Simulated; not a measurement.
# Simulated STM of Mo2NO2 MXene, 2 layers, AB, part 2 of 2

Aim: Tersoff-Hamann images and vacuum spectra of Mo2NO2 MXene, 2 layers, AB.

Plane-wave DFT, PBE-D3(BJ), built-in PAW (the session's first sound run).

So far. Step 2 (Relaxing the slab): The lattice constant a goes from 2.953 to 3.142 Å.

**3. Band densities for the images (continued)**

Band density in the ca plane at fractional y = 0.667, with atoms of O and Mo and N within 0.2 Å of it.

Ten steps, logarithmic in the rise over the least value, from '0' (0.00 Å⁻³) to '9' (0.28 Å⁻³), each cell a mean:
```
78755544432221012334687777864432100000000000
78754444322221012344688778864432100000000000
56765567643210011234676556765321100000000000
54556789875310000013555675554210000000000000
84357999997410000012335885432100000000000000
84357999997410000012335885332100000000000000
54456799975310000013555775543200000000000000
46665678753210001124666555664321000000000000
```
Columns run along c (16.0 Å, from fractional 0.32 to 0.89 of the cell), rows up along a (3.1 Å). Atoms in or near the plane, at fractional coordinates: Mo at (0.41, 0.33), N at (0.63, 0.33).

Band density in the ca plane at fractional y = 0.667, with atoms of O and Mo and N within 0.2 Å of it.

Ten steps, logarithmic in the rise over the least value, from '0' (0.00 Å⁻³) to '9' (0.41 Å⁻³), each cell a mean:
```
78755554433321123445688778865543210000000000
78755544433321123455688778865543210000000000
56666667653321112335666666765332100000000000
54567789975320001123555665554211000000000000
85468999997420000012445886443100000000000000
95368999997420000012345885432100000000000000
64567899976320000113555775553210000000000000
56666677754321012234666556665322100000000000
```
Columns run along c (16.0 Å, from fractional 0.32 to 0.89 of the cell), rows up along a (3.1 Å). Atoms in or near the plane, at fractional coordinates: Mo at (0.41, 0.33), N at (0.63, 0.33).

Band density in the ca plane at fractional y = 0.667, with atoms of O and Mo and N within 0.2 Å of it.

Values in Å⁻³, 5 rows by 16 columns, each cell a mean:
```
0.00 0.00 0.00 0.00 0.00 0.00 0.00 0.02 0.16 0.05 0.04 0.02 0.01 0.01 0.03 0.09
0.00 0.00 0.00 0.00 0.00 0.00 0.01 0.03 0.09 0.08 0.11 0.05 0.01 0.00 0.02 0.07
0.00 0.00 0.00 0.00 0.00 0.00 0.03 0.30 0.08 0.12 0.35 0.22 0.02 0.00 0.00 0.03
0.00 0.00 0.00 0.00 0.00 0.00 0.04 0.50 0.12 0.13 0.41 0.30 0.02 0.00 0.00 0.02
0.00 0.00 0.00 0.00 0.00 0.00 0.01 0.05 0.06 0.09 0.20 0.09 0.01 0.00 0.01 0.06
```
Columns run along c (16.0 Å, from fractional 0.04 to 0.60 of the cell), rows up along a (3.1 Å). Atoms in or near the plane, at fractional coordinates: O at (0.30, 0.33), Mo at (0.41, 0.33).

By hand: a state at energy E under a flat barrier decays with κ = 0.512 √(barrier in eV) Å⁻¹. For the window at +1.2 V the mean barrier is 6.11 − (+0.60) = 5.51 eV, so κ = 1.20 Å⁻¹ for states at the zone centre; the fit gives 1.35 Å⁻¹. It is larger, as for states with momentum along the surface, which decay faster.

Over the biases and setpoints the corrugation runs from 0.0090 to 0.32 Å.

**4. Another functional: hamiltonian.xc = "lda"**

This step: plane-wave DFT, LDA, built-in PAW; Tersoff-Hamann images, but for the change named below.

The geometry is kept and the functional is LDA; other changes against the main runs: but for the change named below files and no dispersion term, which doesn't act on the electrons.

The input, input.yaml:

```yaml
crystal:
  lattice:
    - [3.1421506448, 0.0, 0.0]
    - [-1.5710753224, 2.7211822809, 0.0]
    - [0.0, 0.0, 28.2337950918]
  atoms:
    - { symbol: O, position: [0.3333333333, 0.6666666667, 0.30105765] }
    - { symbol: Mo, position: [0.6666666667, 0.3333333333, 0.3378769999] }
    - { symbol: "N", position: [0.0, 0.0, 0.3748161036] }
    - { symbol: Mo, position: [0.3333333333, 0.6666666667, 0.4117768087] }
    - { symbol: O, position: [0.6666666667, 0.3333333333, 0.4484145733] }
    - { symbol: O, position: [0.6666666667, 0.3333333333, 0.5515854267] }
    - { symbol: Mo, position: [0.0, 0.0, 0.5882231913] }
    - { symbol: "N", position: [0.3333333333, 0.6666666667, 0.6251838964] }
    - { symbol: Mo, position: [0.6666666667, 0.3333333333, 0.6621230001] }
    - { symbol: O, position: [0.0, 0.0, 0.69894235] }
kpoints:
  mp_grid: { grid: [24, 24, 1] }
hamiltonian:
  xc: lda
scf:
  occupations: { method: fermi_dirac, width: 0.05 }
  convergence: { dr2_threshold: 1.0e-09 }
  n_extra_bands: 18
efield:
  axis: 3
  dipole_correction: true
  ramp_position: 0.97
  ramp_width: 0.06
output:
  band_densities: [{ e_range: [-2.0, 0] }, { e_range: [0, 2.0] }]
  write_potential: true
  write_density: true
  volumetric_format: npy
```

Run with:

```
dft run input.yaml --threads 4 --pin off --max-ram 6144MiB --backend cpu --events-out ev --progress --plain --runs-dir out
```

Elapsed: 41 s, on 4 threads of Arm Neoverse V1, shared host; peak memory 1.3 GiB.

Numbers from this step:

```
energy at zero smearing   : -22341.6489 eV
work function, upper face : 6.467 eV
dipole along the normal   : 3.24e-7 e·Å
decay constant at -2 V    : 1.556 Å⁻¹
decay constant at +2 V    : 1.322 Å⁻¹
```

Tip height over the top atom over a1 and a2. Constant current at the density 1.217e-05 e/Å^3, sample bias -2 V.

Ten even steps from '_' (2.83 Å) to '@' (3.15 Å):
```
@@@@@@%%%%##**++==----::::----==++**##%%%%@@@@@@
@@@@@@%%##****++==--::::::--==++****##%%@@@@@@@@
@@%%%%####**++==----::::----==++**####%%%%@@@@@@
%%%%####**++==----::::::----==++**####%%%%%%%%%%
####****++==----::::::::----==++****####%%%%%%%%
##****++==----::::::::::----==++****############
**++++==----::::::::::::----==++++**************
++====----::::::::::::::----====++++++++++++++++
==------::::::::::::::::------==================
----::::::::::::::::::::::----------------------
::::::::::::::::::::::::::::::::::::::::::::::::
::::::--------------::::::::::::..........::::::
::--------------------::::....................::
----==============----::::....__________....::::
====++++++++++++====--::::..____________..::::--
++++**********++++==--::....__________....::--==
******####******++==--::....________....::--==++
##############**++==--::....______....::--==++**
##%%%%%%%%####**++==--::....____....::--==++**##
%%%%@@%%%%%%##**++==--::..........::--==++**##%%
@@@@@@@@%%%%##**++==--::::....::::--==++**##%%%%
@@@@@@@@%%%%##**++==--::::..::::--==++**##%%%%@@
@@@@@@@@%%%%##**++==--::::::::--==++**##%%%%@@@@
@@@@@@@@%%####**++==--::::::--==++**####%%@@@@@@
```
Columns: a1 from 0 to 0.958; rows upwards: a2 from 0 to 0.958.

Tip height over the top atom over a1 and a2. Constant current at the density 9.834e-06 e/Å^3, sample bias +2 V.

Values in Å, 12 rows by 16 columns, each cell a mean:
```
3.11 3.10 3.07 3.04 3.00 2.97 2.94 2.93 2.93 2.95 2.98 3.01 3.05 3.08 3.10 3.11
3.08 3.06 3.03 3.00 2.96 2.93 2.90 2.90 2.92 2.94 2.98 3.02 3.06 3.08 3.09 3.09
3.04 3.02 2.98 2.95 2.91 2.88 2.87 2.88 2.91 2.94 2.98 3.02 3.05 3.06 3.07 3.06
3.00 2.97 2.93 2.90 2.87 2.86 2.87 2.88 2.91 2.94 2.98 3.01 3.03 3.04 3.03 3.02
2.96 2.94 2.91 2.88 2.87 2.87 2.88 2.90 2.93 2.95 2.98 3.00 3.01 3.01 3.00 2.99
2.94 2.93 2.91 2.90 2.89 2.90 2.91 2.92 2.94 2.96 2.98 2.99 2.99 2.99 2.98 2.96
2.95 2.95 2.94 2.94 2.94 2.94 2.95 2.95 2.97 2.98 2.98 2.99 2.99 2.98 2.97 2.96
2.98 2.99 2.99 2.99 2.99 2.98 2.98 2.98 2.98 2.99 2.99 2.99 2.99 2.98 2.98 2.98
3.03 3.04 3.04 3.04 3.03 3.02 3.00 3.00 2.99 2.99 2.99 2.99 2.99 3.00 3.01 3.02
3.07 3.08 3.07 3.07 3.05 3.03 3.01 3.00 2.99 2.98 2.98 2.99 3.00 3.02 3.04 3.06
3.10 3.10 3.09 3.08 3.05 3.03 3.00 2.98 2.97 2.97 2.98 3.00 3.02 3.05 3.07 3.09
3.11 3.11 3.09 3.07 3.04 3.01 2.98 2.96 2.95 2.96 2.98 3.01 3.04 3.07 3.09 3.11
```
Columns: a1 from 0 to 0.958; rows upwards: a2 from 0 to 0.958.

The work function comes to 6.47 eV, +0.36 eV from the first level.

**5. Another functional: hamiltonian.xc = "rpbe"**

This step: plane-wave DFT, RPBE, built-in PAW; Tersoff-Hamann images, but for the change named below.

The geometry is kept and the functional is RPBE; other changes against the main runs: but for the change named below files and no dispersion term, which doesn't act on the electrons.

Edit input.yaml of step 4 so:

```diff
@@ -19,3 +19,3 @@
 hamiltonian:
-  xc: lda
+  xc: rpbe
 scf:
```

It took 39 s on 4 threads; peak memory 1.3 GiB; 2.6 min of CPU time.

This step gave:

```yaml
energy_at_zero_smearing: -22900.1743 eV
work_function_upper_face: 5.963 eV
dipole_along_the_normal: 1.53e-7 e·Å
decay_constant_at_minus_2_v: 1.501 Å⁻¹
decay_constant_at_plus_2_v: 1.238 Å⁻¹
```

Tip height over the top atom over a1 and a2. Constant current at the density 1.552e-05 e/Å^3, sample bias -2 V.

Values in Å, 12 rows by 16 columns, each cell a mean:
```
3.14 3.13 3.10 3.07 3.02 2.98 2.94 2.92 2.93 2.95 3.00 3.04 3.08 3.11 3.14 3.15
3.12 3.10 3.06 3.03 2.98 2.95 2.92 2.92 2.94 2.97 3.02 3.05 3.09 3.11 3.12 3.13
3.07 3.05 3.01 2.98 2.94 2.92 2.91 2.92 2.95 2.98 3.01 3.04 3.07 3.08 3.09 3.08
3.01 2.99 2.96 2.94 2.91 2.91 2.91 2.92 2.94 2.97 2.99 3.01 3.03 3.04 3.04 3.03
2.95 2.94 2.92 2.91 2.91 2.91 2.91 2.92 2.93 2.94 2.96 2.97 2.97 2.97 2.97 2.96
2.92 2.92 2.93 2.93 2.93 2.93 2.92 2.92 2.91 2.91 2.91 2.91 2.91 2.91 2.91 2.91
2.93 2.95 2.97 2.97 2.97 2.96 2.94 2.92 2.90 2.88 2.86 2.86 2.86 2.87 2.89 2.91
2.99 3.01 3.02 3.02 3.01 2.99 2.96 2.93 2.89 2.86 2.84 2.83 2.85 2.88 2.92 2.95
3.05 3.06 3.07 3.07 3.05 3.02 2.98 2.93 2.88 2.85 2.84 2.85 2.89 2.93 2.98 3.02
3.10 3.11 3.11 3.10 3.07 3.03 2.98 2.94 2.89 2.87 2.87 2.90 2.95 3.00 3.04 3.08
3.14 3.14 3.13 3.11 3.07 3.03 2.97 2.93 2.90 2.89 2.92 2.96 3.01 3.05 3.10 3.12
3.15 3.15 3.12 3.10 3.05 3.01 2.96 2.93 2.91 2.92 2.96 3.01 3.06 3.09 3.13 3.14
```
Columns: a1 from 0 to 0.958; rows upwards: a2 from 0 to 0.958.

Tip height over the top atom over a1 and a2. Constant current at the density 1.404e-05 e/Å^3, sample bias +2 V.

Ten even steps from '_' (2.87 Å) to '@' (3.12 Å):
```
@@@@@@%%%%##**++==--::::::::--==++**##%%%%@@@@@@
@@@@%%%%##**++==--::::::::::--==++**##%%%%@@@@@@
@@%%%%##**++==--::::....::::--==++**##%%%%@@@@@@
%%%%##**++==--::..........::--==++**##%%%%%%%%%%
####**++==--::....____....::--==++**####%%%%%%%%
****++==--::....______....::--==++****##########
++++==--::....________....::--==++++****####****
++==--::....__________....::--==++++**********++
==--::::..____________..::::--====++++++++++++==
--::::....__________....::::--======++++++======
--::::................::::----================--
--::::::..........::::::------==============----
--::::::::::::::::::::--------============------
------------------------------==========--------
================================================
++++++++++++++++++==============================
++************++++++========================++++
**##########******++++==================++++****
##%%%%%%%%####****++++================++++****##
%%%%%%%%%%%%####**++++======--======++++**####%%
@@@@@@@@%%%%####**++======----======++**####%%%%
@@@@@@@@%%%%##****++====------====++****##%%%%@@
@@@@@@@@%%%%##**++====--------====++**##%%%%@@@@
@@@@@@@@%%##**++++==----------==++++**##%%@@@@@@
```
Columns: a1 from 0 to 0.958; rows upwards: a2 from 0 to 0.958.

The work function comes to 5.96 eV, -0.14 eV from the first level.

**6. Varying the input**

This step: plane-wave DFT, PBE-D3(BJ), built-in PAW; Tersoff-Hamann images.

A run with a changed input: it repeats the earlier run that gave the images with kpoints.mp_grid.grid from [24, 24, 1] to [6, 6, 1]; its output block differs too.

Edit input.yaml of step 5 so:

```diff
@@ -17,5 +17,6 @@
 kpoints:
-  mp_grid: { grid: [24, 24, 1] }
+  mp_grid: { grid: [6, 6, 1] }
 hamiltonian:
-  xc: rpbe
+  xc: pbe
+  dispersion: d3bj
 scf:
```

The job ended after 4.7 s (4 threads; peak memory 0.65 GiB).

```
                                  quantity  this run  earlier run  difference
            work function, upper face (eV)     6.089        6.107      -0.017
              decay constant at -2 V (Å⁻¹)     1.518        1.518      5.5e-4
corrugation at -2 V, setpoint from 3 Å (Å)    0.3138       0.3222     -0.0084
              decay constant at +2 V (Å⁻¹)     1.262        1.265     -0.0028
corrugation at +2 V, setpoint from 3 Å (Å)    0.2413       0.2607      -0.019
```

What moves beyond 0.01 in its unit (for the dipole 0.5 % and 5e-5 e·Å, for corrugations under 0.1 Å a tenth of their size): corrugation at +2 V, setpoint from 3 Å (-0.0194 Å) and work function, upper face (-0.0173 eV).

The change shows in the results, which are not taken further.

**7. A changed input**

An input spoilt on purpose, to show how the run answers: it repeats the earlier run that gave the images with efield.axis from 3 to 2, and scf.max_iter set to 60; its output block differs too.

Edit input.yaml of step 6 so:

```diff
@@ -17,3 +17,3 @@
 kpoints:
-  mp_grid: { grid: [6, 6, 1] }
+  mp_grid: { grid: [24, 24, 1] }
 hamiltonian:
@@ -25,4 +25,5 @@
   n_extra_bands: 18
+  max_iter: 60
 efield:
-  axis: 3
+  axis: 2
   dipole_correction: true
```

Wall time 0.49 s (4 threads); peak memory 1 GiB.

The program refused the input before any cycle.

The program's message: “Error: efield: ion 2 (N) at fractional coordinate 0.0000 along the field axis lies inside the sawtooth ramp with 2 of the planes that the density is read on at each end, [0.8867, 0.1133] — the ramp mu …”

The fault put into the input: the field along an axis without vacuum.

**8. Results**

```yaml
work_function: 6.11 eV
filled_states_sample_bias_minus_1p2_v_setpoint_the_mean_density_at_3_a: corrugation 0.31 Å, highest over O
filled_states_sample_bias_minus_1p2_v_setpoint_the_mean_density_at_5_a: corrugation 0.073 Å, highest over O
filled_states_sample_bias_minus_2_v_setpoint_the_mean_density_at_3_a: corrugation 0.32 Å, highest over O
filled_states_sample_bias_minus_2_v_setpoint_the_mean_density_at_5_a: corrugation 0.079 Å, highest over O
filled_states_sample_bias_minus_2p8_v_setpoint_the_mean_density_at_3_a: corrugation 0.30 Å, highest over O
filled_states_sample_bias_minus_2p8_v_setpoint_the_mean_density_at_5_a: corrugation 0.073 Å, highest over O
empty_states_sample_bias_plus_1p2_v_setpoint_the_mean_density_at_3_a: corrugation 0.28 Å, highest over O
empty_states_sample_bias_plus_1p2_v_setpoint_the_mean_density_at_5_a: corrugation 0.055 Å, highest over O
empty_states_sample_bias_plus_2_v_setpoint_the_mean_density_at_3_a: corrugation 0.26 Å, highest over O
empty_states_sample_bias_plus_2_v_setpoint_the_mean_density_at_5_a: corrugation 0.039 Å, highest over O
empty_states_sample_bias_plus_2p8_v_setpoint_the_mean_density_at_3_a: corrugation 0.059 Å, highest over O
empty_states_sample_bias_plus_2p8_v_setpoint_the_mean_density_at_5_a: corrugation 0.0090 Å, too flat to name a site
```

What this shows: The bright spots lie over O in the filled states and over O in the empty states, with corrugations from 0.0090 to 0.32 Å. Between 3 and 5 Å the density falls as exp(−2κz) with κ from 1.08 to 1.52 Å⁻¹, so the current drops by a factor of 8.7 to 21 per ångström. The Tersoff-Hamann model takes an s-wave tip and leaves out forces between tip and sample. The first relaxation ran with spin and lost its moment, and the later runs have none; other magnetic states were not tried. Spin-orbit coupling is left out, which matters for the bands of elements this heavy. The MXene's terminations sit over the metal atoms of its far layer; the site over carbon or nitrogen, which some compounds prefer, was not run.

[Logs are printed without paths, hosts, clocks, repeated set-up lines and the standing remarks that a program may print on its own settings, such as how far it seeks lower states.]

[Hosts, paths, dates, database ids (printed as entryN), source tags and the programs' standing remarks are cut or masked in the printed files.]
